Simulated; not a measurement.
## WS2 monolayer (2H): modes against uniaxial strain along the armchair direction, normal to a, with the width clamped

Wanted: the shifts of the zone-centre modes of WS2 monolayer (2H) with strain.

Main program and level: unnamed code; DFT PBEsol, scalar-relativistic, plane waves, PAW; PAW set soft_1.

## 1. Set-up

The cell holds 3 atoms: 1 W and 2 S. Cell: a = 3.170 Å, b = 3.170 Å, c = 30.000 Å, α = 90.0°, β = 90.0°, γ = 120.0°. Vacuum lies along c. The height across the vacuum is the one that the program set for its solve, not the one typed.

## 2. Bringing the structure to rest

The cell and atoms are relaxed, since residual forces and stress would shift the frequencies. The program lengthens the typed cell of 20.0 Å along the normal to 30.0 Å, as its cut-off of the electrostatics needs, and moves no atom.

File input.yaml:

```yaml
crystal:
  lattice:
    - [3.17, 0.0, 0.0]
    - [-1.585, 2.7453, 0.0]
    - [0.0, 0.0, 20.0]
  atoms:
    - { symbol: W, position: [0.333333, 0.666667, 0.5] }
    - { symbol: S, position: [0.666667, 0.333333, 0.5775] }
    - { symbol: S, position: [0.666667, 0.333333, 0.4225] }
  periodic: [true, true, false]
kpoints:
  mp_grid: { grid: [12, 12, 1] }
hamiltonian:
  xc: pbesol
  pseudopotentials: { kind: paw, paw: { folder: soft_1 }, xc_functional: pbe }
scf:
  occupations: { method: gaussian, width: 0.02 }
output:
  forces: true
  stress: true
  eigenvalues: true
relax:
  adjacent_minimum: "off"
  f_tol: 0.005
  max_steps: 80
  cell: { stress_2d_tol: 0.02 }
```

On the command line:

```sh
> dft run input.yaml --threads 4 --pin off --max-ram 16384MiB --backend cpu --events-out ev --progress --plain --runs-dir out
```

Numbers of over 12 decimals in the logs are rounded to 6 here.

The program printed:

```text
Warning: crystal.periodic: the lattice vector that does not repeat stood 0.000° off the slab's normal, 20.000 Å along it as the deck builds it. The run solves the slab on a vector along the normal, 30.000 Å long, with every atom where it was (on the deck's vector they left 16.90 Å outside them, and the widest stretch free of ions among them is 1.55 Å). A fractional position that the run reports is one of the run's ce [...]
Warning: the atoms were moved onto the symmetric positions of the space group found under crystal.symmetry.tolerance 1.0e-5 (fractional; no operation is sought that the atoms, as they stand in a round, miss by more than twice it, and no atom is moved by as much as it), and the run uses the moved positions. Before a round's move an operation carried an atom to 4.23e-6 Å from where it should land, the largest such dist [...]
crystal.periodic: the lattice vector that does not repeat stood 0.000° off the slab's normal, 20.000 Å along it as the deck builds it. The run solves the slab on a vector along the normal, 30.000 Å long, with every atom where it was (on the deck's vector they left 16.90 Å outside them, and the widest stretch free of ions among them is 1.55 Å). A fractional position that the run reports is one of the run's cell, which [...]
Engine: dft, aarch64-unknown-linux-gnu
Pseudopotentials: kind: paw
Pseudopotential: W, paw, valence charge 14, recommended cutoff 420 eV (normal), soft_1/W.paw
Pseudopotential: S, paw, valence charge 6, recommended cutoff 420 eV (normal), soft_1/S.paw
Functional definition: PBEsol
  exchange = pbesol_x
  correlation = pbesol_c
Crystal: 3 atoms, lattice volume = 261.078 Å³
Basis set: ecut = 420 eV, 5057 PW (Γ), exchange–correlation on 48×48×432 points (8 copies of the dense FFT grid, shifted against one another)
Bands: 17, of which v1, the nominal top of the filled ones, is band 13 counted from 1 (12 counted from 0)
Symmetry: 12 space group operations
Space group: P-6m2 (ITA 187), of the structure as read, at distance tolerance 6.4e-5 Å
k-points: 19 of 144 (time reversal used)
Non-local potential: W, projectors of the file, l = 0: 3, l = 1: 2, l = 2: 2, l = 3: 1
Non-local potential: S, projectors of the file, l = 0: 2, l = 1: 2, l = 2: 1
PAW form: soft (Blöchl's): semilocal exchange-correlation on the pseudo side does not see the compensation charge
PAW frozen core: W, regenerated for the run's functional, and the local potential with it (the file was generated under x = pbe(κ = 0.804, μ = 0.219515), c = pbe(β = 0.066725))
PAW frozen core: S, regenerated for the run's functional, and the local potential with it (the file was generated under x = pbe(κ = 0.804, μ = 0.219515), c = pbe(β = 0.066725))
PAW one-centre angular grid: W, 590 points (default); XC on 64 Gauss nodes
PAW one-centre angular grid: S, 110 points (default); XC on 64 Gauss nodes
Initial density: superposition of atomic densities (neutral atoms: chi_scale 0, normalization atom)
Initial wavefunctions: pseudopotential atomic-orbital guess
Functional: x = pbesol(κ = 0.804, μ = 0.123457), c = pbesol(β = 0.046)
SCF iter   1: F=—  HF=-12030.494243 eV  |F-HF|=—  |Δ(HF+E_count)|=         —  Δρ=2.06e-2  dr2=1.27e0  ethr=3.10e-3  ⟨swp⟩=19.1  Hψ=3919  notcnv=0
preconditioner: auto → none  [insulator: Δε(μ)=1.611 eV  Ē_g=9.109 eV  σ=0.020 eV  W_gap=1.00  n_scr=16 (ndim 8)  ℏωp=9.8 eV  f_vac=0.761  D(μ)=0.00/eV (n_scr^D=0)  ε∞_Penn≈2.1]
SCF iter   2: F=—  HF=-12030.089995 eV  |F-HF|=—  |Δ(HF+E_count)|=   4.04e-1  Δρ=8.16e-3  dr2=9.95e-2  ethr=3.10e-3  ⟨swp⟩=4.7  Hψ=1008  notcnv=0
SCF iter   3: F=—  HF=-12030.071982 eV  |F-HF|=—  |Δ(HF+E_count)|=   1.80e-2  Δρ=4.15e-3  dr2=5.23e-2  ethr=3.83e-4  ⟨swp⟩=3.4  Hψ=784  notcnv=0
SCF iter   4: F=—  HF=-12030.085055 eV  |F-HF|=—  |Δ(HF+E_count)|=   1.31e-2  Δρ=3.65e-3  dr2=1.35e-1  ethr=2.01e-4  ⟨swp⟩=4.8  Hψ=871  notcnv=0  recentre
SCF iter   5: F=—  HF=-12030.063014 eV  |F-HF|=—  |Δ(HF+E_count)|=   2.20e-2  Δρ=9.83e-4  dr2=2.47e-3  ethr=2.01e-4  ⟨swp⟩=4.5  Hψ=812  notcnv=0
SCF iter   6: F=—  HF=-12030.062888 eV  |F-HF|=—  |Δ(HF+E_count)|=   1.26e-4  Δρ=1.90e-4  dr2=2.12e-4  ethr=9.49e-6  ⟨swp⟩=3.5  Hψ=734  notcnv=0
SCF iter   7: F=—  HF=-12030.062859 eV  |F-HF|=—  |Δ(HF+E_count)|=   2.88e-5  Δρ=5.66e-5  dr2=1.39e-5  ethr=8.16e-7  ⟨swp⟩=2.9  Hψ=623  notcnv=0
SCF iter   8: F=—  HF=-12030.062859 eV  |F-HF|=—  |Δ(HF+E_count)|=   7.18e-8  Δρ=6.84e-6  dr2=1.06e-7  ethr=3.85e-10  ⟨swp⟩=12.5  Hψ=2970  notcnv=0
SCF iter   9: F=-12030.062859 eV  HF=-12030.062859 eV  |F-HF|=1.57e-8  |Δ(HF+E_count)|=   2.03e-8  Δρ=2.27e-6  dr2=2.03e-8  ethr=3.85e-10  ⟨swp⟩=5.9  Hψ=1309  notcnv=0
SCF 1 converged in 9 iterations: F = -12030.062859 eV  dr2 = 2.03e-8
  greatest PAW one-centre occupation: 0.999 electrons in one spin orbital (limit 2), on the W atom at site 0 (counted from 0), in its partial waves of l = 0
relax step   1: F+E_penalty+E_count = -12030.06285940 eV  Δ(F+E_penalty+E_count) = +0.000e0 eV  max|allowed force component| = 1.663e-1 eV/Å  Δτ_max = 0.0000 Å  P = -1.036 N/m  Ω = 261.078 Å³  fix = [c, alpha, beta]  reactions: c -0.000 N/m  (9 SCF iters, dr2 threshold 1.00e-7 eV, accepted)
Crystal: 3 atoms, lattice volume = 254.493 Å³
Basis set: ecut = 420 eV, 4925 PW (Γ), exchange–correlation on 48×48×432 points (8 copies of the dense FFT grid, shifted against one another)
Initial density: handed on by an earlier stage of this run
Initial wavefunctions: those handed on with the density
iter 1 solved again at ethr=1.94e-5 eV; its pass at ethr=3.10e-3 eV (dr2=5.03e-3 eV) is discarded
SCF iter   1: F=—  HF=-12030.066986 eV  |F-HF|=—  |Δ(HF+E_count)|=         —  Δρ=1.23e-3  dr2=5.34e-3  ethr=1.94e-5  ⟨swp⟩=4.4  Hψ=3888  notcnv=0
preconditioner: auto → none  [insulator: Δε(μ)=1.969 eV  Ē_g=8.855 eV  σ=0.020 eV  W_gap=1.00  n_scr=16 (ndim 8)  ℏωp=9.9 eV  f_vac=0.764  D(μ)=0.00/eV (n_scr^D=0)  ε∞_Penn≈2.2]
SCF iter   2: F=—  HF=-12030.066424 eV  |F-HF|=—  |Δ(HF+E_count)|=   5.62e-4  Δρ=9.06e-4  dr2=6.14e-3  ethr=1.94e-5  ⟨swp⟩=3.6  Hψ=732  notcnv=0
SCF iter   3: F=—  HF=-12030.065824 eV  |F-HF|=—  |Δ(HF+E_count)|=   6.00e-4  Δρ=5.51e-4  dr2=2.20e-3  ethr=1.94e-5  ⟨swp⟩=3.8  Hψ=745  notcnv=0
SCF iter   4: F=—  HF=-12030.065505 eV  |F-HF|=—  |Δ(HF+E_count)|=   3.19e-4  Δρ=2.79e-4  dr2=4.61e-4  ethr=8.47e-6  ⟨swp⟩=1.5  Hψ=363  notcnv=0
SCF iter   5: F=—  HF=-12030.065473 eV  |F-HF|=—  |Δ(HF+E_count)|=   3.24e-5  Δρ=6.57e-5  dr2=8.50e-6  ethr=1.77e-6  ⟨swp⟩=2.9  Hψ=544  notcnv=0
SCF iter   6: F=—  HF=-12030.065467 eV  |F-HF|=—  |Δ(HF+E_count)|=   5.80e-6  Δρ=1.94e-5  dr2=1.05e-6  ethr=3.27e-8  ⟨swp⟩=3.6  Hψ=758  notcnv=0
SCF iter   7: F=-12030.065467 eV  HF=-12030.065467 eV  |F-HF|=1.02e-7  |Δ(HF+E_count)|=   5.96e-8  Δρ=6.80e-6  dr2=1.39e-7  ethr=1.15e-9  ⟨swp⟩=11.5  Hψ=2119  notcnv=0
SCF 2 converged in 7 iterations: F = -12030.065467 eV  dr2 = 1.39e-7
relax step   2: F+E_penalty+E_count = -12030.06546658 eV  Δ(F+E_penalty+E_count) = -2.607e-3 eV  max|allowed force component| = 2.153e-1 eV/Å  Δτ_max = 0.0334 Å  P = +0.504 N/m  Ω = 254.493 Å³  energy of the carried Pulay correction = +4.425e-4 eV  fix = [c, alpha, beta]  reactions: c +0.000 N/m  (7 SCF iters, dr2 threshold 3.00e-7 eV, accepted)
Crystal: 3 atoms, lattice volume = 257.223 Å³
Basis set: ecut = 420 eV, 4961 PW (Γ), exchange–correlation on 48×48×432 points (8 copies of the dense FFT grid, shifted against one another)
iter 1 solved again at ethr=4.12e-6 eV; its pass at ethr=3.10e-3 eV (dr2=1.07e-3 eV) is discarded
SCF iter   1: F=—  HF=-12030.070514 eV  |F-HF|=—  |Δ(HF+E_count)|=         —  Δρ=5.88e-4  dr2=9.47e-4  ethr=4.12e-6  ⟨swp⟩=4.5  Hψ=3743  notcnv=0
preconditioner: auto → none  [insulator: Δε(μ)=1.930 eV  Ē_g=8.848 eV  σ=0.020 eV  W_gap=1.00  n_scr=16 (ndim 8)  ℏωp=9.8 eV  f_vac=0.766  D(μ)=0.00/eV (n_scr^D=0)  ε∞_Penn≈2.2]
SCF iter   2: F=—  HF=-12030.070285 eV  |F-HF|=—  |Δ(HF+E_count)|=   2.29e-4  Δρ=2.97e-4  dr2=4.03e-4  ethr=3.64e-6  ⟨swp⟩=3.0  Hψ=545  notcnv=0
SCF iter   3: F=—  HF=-12030.070323 eV  |F-HF|=—  |Δ(HF+E_count)|=   3.80e-5  Δρ=2.69e-4  dr2=6.62e-4  ethr=1.55e-6  ⟨swp⟩=3.5  Hψ=657  notcnv=0
SCF iter   4: F=—  HF=-12030.070218 eV  |F-HF|=—  |Δ(HF+E_count)|=   1.05e-4  Δρ=9.07e-5  dr2=1.10e-5  ethr=1.55e-6  ⟨swp⟩=2.4  Hψ=476  notcnv=0
SCF iter   5: F=—  HF=-12030.070217 eV  |F-HF|=—  |Δ(HF+E_count)|=   6.46e-7  Δρ=2.01e-5  dr2=8.62e-7  ethr=4.23e-8  ⟨swp⟩=4.1  Hψ=848  notcnv=0
SCF iter   6: F=-12030.070217 eV  HF=-12030.070217 eV  |F-HF|=5.99e-8  |Δ(HF+E_count)|=   7.91e-8  Δρ=3.70e-6  dr2=7.13e-8  ethr=1.15e-9  ⟨swp⟩=11.7  Hψ=2176  notcnv=0
SCF 3 converged in 6 iterations: F = -12030.070217 eV  dr2 = 7.13e-8
relax step   3: F+E_penalty+E_count = -12030.07021688 eV  Δ(F+E_penalty+E_count) = -4.750e-3 eV  max|allowed force component| = 9.969e-3 eV/Å  Δτ_max = 0.0163 Å  P = -0.058 N/m  Ω = 257.223 Å³  energy of the carried Pulay correction = +2.577e-4 eV  fix = [c, alpha, beta]  reactions: c -0.000 N/m  (6 SCF iters, dr2 threshold 3.00e-7 eV, accepted)
[...]
relax step   4: F+E_penalty+E_count = -12030.07023149 eV  Δ(F+E_penalty+E_count) = -1.462e-5 eV  max|allowed force component| = 1.149e-3 eV/Å  Δτ_max = 0.0002 Å  P = -0.007 N/m  Ω = 257.135 Å³  energy of the carried Pulay correction = +2.636e-4 eV  fix = [c, alpha, beta]  reactions: c -0.000 N/m  (5 SCF iters, dr2 threshold 6.21e-9 eV, accepted)
Initial wavefunctions: pseudopotential atomic-orbital guess (no wavefunctions were taken with the density)
iter 1 solved again at ethr=4.18e-7 eV; its pass at ethr=3.10e-3 eV (dr2=1.09e-4 eV) is discarded
SCF iter   1: F=—  HF=-12030.069992 eV  |F-HF|=—  |Δ(HF+E_count)|=         —  Δρ=1.16e-5  dr2=5.29e-8  ethr=4.18e-7  ⟨swp⟩=6.6  Hψ=5452  notcnv=0
eigensolver tolerance schedule: the retry pair's looser diagonalisation over-reported the residual by 2055.40 of it (diagonalisation noise at 0.38 of the residual, at the tolerance the schedule requests for it); recorded, not acted on — ethr = c·dr2/N_el stays at c = 1.0e-1
preconditioner: auto → none  [insulator: Δε(μ)=1.937 eV  Ē_g=8.854 eV  σ=0.020 eV  W_gap=1.00  n_scr=16 (ndim 8)  ℏωp=9.8 eV  f_vac=0.766  D(μ)=0.00/eV (n_scr^D=0)  ε∞_Penn≈2.2]
SCF iter   2: F=—  HF=-12030.069988 eV  |F-HF|=—  |Δ(HF+E_count)|=   3.54e-6  Δρ=5.85e-6  dr2=3.62e-8  ethr=2.03e-10  ⟨swp⟩=5.9  Hψ=1191  notcnv=0
SCF iter   3: F=—  HF=-12030.069988 eV  |F-HF|=—  |Δ(HF+E_count)|=   2.07e-8  Δρ=3.96e-6  dr2=8.95e-8  ethr=1.39e-10  ⟨swp⟩=3.9  Hψ=731  notcnv=0  recentre
SCF iter   4: F=—  HF=-12030.069988 eV  |F-HF|=—  |Δ(HF+E_count)|=   1.06e-8  Δρ=1.18e-6  dr2=1.48e-9  ethr=1.39e-10  ⟨swp⟩=3.3  Hψ=565  notcnv=0
SCF iter   5: F=—  HF=-12030.069988 eV  |F-HF|=—  |Δ(HF+E_count)|=  5.91e-10  Δρ=2.69e-7  dr2=1.28e-10  ethr=5.68e-12  ⟨swp⟩=3.6  Hψ=757  notcnv=0
SCF iter   6: F=—  HF=-12030.069988 eV  |F-HF|=—  |Δ(HF+E_count)|=  2.91e-11  Δρ=8.46e-8  dr2=3.38e-11  ethr=1.00e-12  ⟨swp⟩=3.3  Hψ=637  notcnv=0
SCF iter   7: F=—  HF=-12030.069988 eV  |F-HF|=—  |Δ(HF+E_count)|=  1.27e-11  Δρ=4.04e-8  dr2=1.03e-11  ethr=1.00e-12  ⟨swp⟩=1.3  Hψ=355  notcnv=0
SCF iter   8: F=-12030.069988 eV  HF=-12030.069988 eV  |F-HF|=1.46e-11  |Δ(HF+E_count)|=  1.64e-11  Δρ=1.17e-8  dr2=3.13e-13  ethr=1.00e-12  ⟨swp⟩=10.6  Hψ=2472  notcnv=0
SCF 5 converged in 8 iterations: F = -12030.069988 eV  dr2 = 3.13e-13
relax step   5: F+E_penalty+E_count = -12030.06998811 eV  Δ(F+E_penalty+E_count) = +2.434e-4 eV  max|allowed force component| = 1.041e-3 eV/Å  Δτ_max = 0.0000 Å  P = -0.010 N/m  Ω = 257.135 Å³  fix = [c, alpha, beta]  reactions: c -0.000 N/m  stress off target by 9.80e-3 N/m on what of the cell is left free  SCF on the basis re-selected at this cell (its energy is not comparable with the rows above)  (8 SCF iters)
basis re-selected at this cell: Δ(F+E_penalty+E_count) = +2.434e-4 eV, ΔP = -0.002 N/m vs the last step (what re-selecting the basis moved, of the pressure what is left beyond the Pulay correction that the steps carried, after the strain that the cell walked since its last selection, with what the two solves' SCF thresholds leave and, on support functions, any second-order correction that the steps lacked; it is no m [...]
SCF converged after 8 iterations
Free energy (F): -12030.069988 eV
Harris-Foulkes:  -12030.069988 eV  (|F-HF|=1.46e-11)
Internal energy: -12030.069988 eV  (E = F + TS)
E sigma→0 (E₀):  -12030.069988 eV
Fermi energy:    -4.770376 eV
--- Per-component energies (eV) ---
  E_band       = -623.223935
  E_kinetic    = 634.938616
  E_local      = -44839.154740  (includes V_loc(G=0)·N_el)
  E_nonlocal   = 46.825631
  E_hartree    = 22057.526493
  E_xc         = -442.731149
  E_vxc        = -397.333862  (∫ρ·V_xc dr)
  E_paw        = -9635.711887  (= ΣΔE_a)
  E_vpaw       = -183.552673  (= ΣTr[D̂ρ^β])
  E_aug_tail   = 0.000155  (compensation charges beyond the density's cutoff)
  E_ewald      = 20147.891137
  E_core_change = 0.345757  (= ΣΔE_core)
  E_smearing   = -0.000000  (= −TS)
  E_closure    = 0.000000  (closes the sum)
  Σ components = -12030.069988   (vs F -12030.069988, Δ=0.00e0)
--- Forces (eV/Å), atoms counted from 1 ---
  atom   1  W      0.00000000     0.00000000    -0.00000000
  atom   2  S      0.00000000     0.00000000    -0.00104145
  atom   3  S      0.00000000     0.00000000     0.00104145
  max |Σ_I F_I| component: 2.78e-17 eV/Å
--- 2D stress c σ (N/m, compression-positive) ---
       -0.009799       0.000000      -0.000000
       -0.000000      -0.009799       0.000000
       -0.000000       0.000000      -0.000000
  P = ½ c Tr σ = -0.0098 N/m
--- Band table (eV; the first three rows and the last of 19) ---
  k-point 0: bands = [... 9 lower, -7.9205, -7.3088, -7.3088, -5.8637, -2.7486, -2.7486, -2.5713, -2.5713]
  k-point 1: bands = [... 9 lower, -8.3142, -7.4982, -7.1241, -5.9127, -2.8842, -2.8596, -2.6820, -2.5247]
  k-point 2: bands = [... 9 lower, -8.1451, -7.9377, -7.1266, -6.1593, -3.3431, -2.9197, -2.8546, -2.0146]
  k-point 18: bands = [... 9 lower, -9.6374, -9.0469, -8.1387, -5.7387, -3.8021, -2.4333, -1.5719, 0.0297]
--- Relaxed structure (4 steps of the walk, 4 accepted, 1 SCFs on fresh bases) ---
  F+E_penalty+E_count = -12030.06998811 eV   max|allowed force component| = 1.041e-3 eV/Å   (the final SCF, on the basis selected at the relaxed cell)
  cell:  # Å, volume = 257.1353 Å³
    - [3.145973, 0.0, 0]
    - [-1.572986, 2.724492, 0]
    - [0, 0, 30.0]
  atoms:
    - { symbol: W, position: [0.333333, 0.666667, 0.333333] }
    - { symbol: S, position: [0.666667, 0.333333, 0.385562] }
    - { symbol: S, position: [0.666667, 0.333333, 0.281104] }
```

The job ended after 14 s (4 threads of Arm Neoverse V2, shared host; peak memory 0.53 GiB; 52 s of CPU time).

The steps of the relaxation:

```tsv
step	energy less that of the first step (eV)	largest force component (eV/Å)	volume (Å³)
1	0.0000	0.1663	261.08
2	-0.0026	0.2153	254.49
3	-0.0074	0.0100	257.22
4	-0.0074	0.0011	257.14
5*	-0.0071	0.0010	257.14
```

Relaxation steps marked * repeat the geometry before them on a plane-wave basis chosen anew for their cell, so energy and pressure can jump there.

The run keeps the 12 symmetry operations that it works with, so distortions that break them were not tested.

```tsv
cell as run	before	after	change
a (Å)	3.170	3.146	-0.8 %
b (Å)	3.170	3.146	-0.8 %
```

The atoms that moved most (Å, along periodic axes as changes of fractional coordinates times the final cell, across vacuum about the mean position):

```tsv
atom	dx	dy	dz	length
S2	0.000	0.000	0.017	0.017
S3	0.000	0.000	-0.017	0.017
```

Final coordinates:

```
W S
1.0
     3.14597    0.00000    0.00000
    -1.57299    2.72449    0.00000
     0.00000    0.00000   30.00000
W S
1 2
Direct
  0.33333 0.66667 0.33333
  0.66667 0.33333 0.38556
  0.66667 0.33333 0.28110
```

Numbers from this step:

```
gap on the k-mesh : 1.937 eV
area per atom     : 2.857 Å²
```

The relaxation ends with a largest force component of 0.0010 eV/Å.

(Continued in part 2 of 3.)

[Logs are printed without paths, hosts, clocks, repeated set-up lines and the standing remarks that a program may print on its own settings, such as how far it seeks lower states.]

[Hosts, paths, dates, database ids (printed as entryN), source tags and the programs' standing remarks are cut or masked in the printed files.]
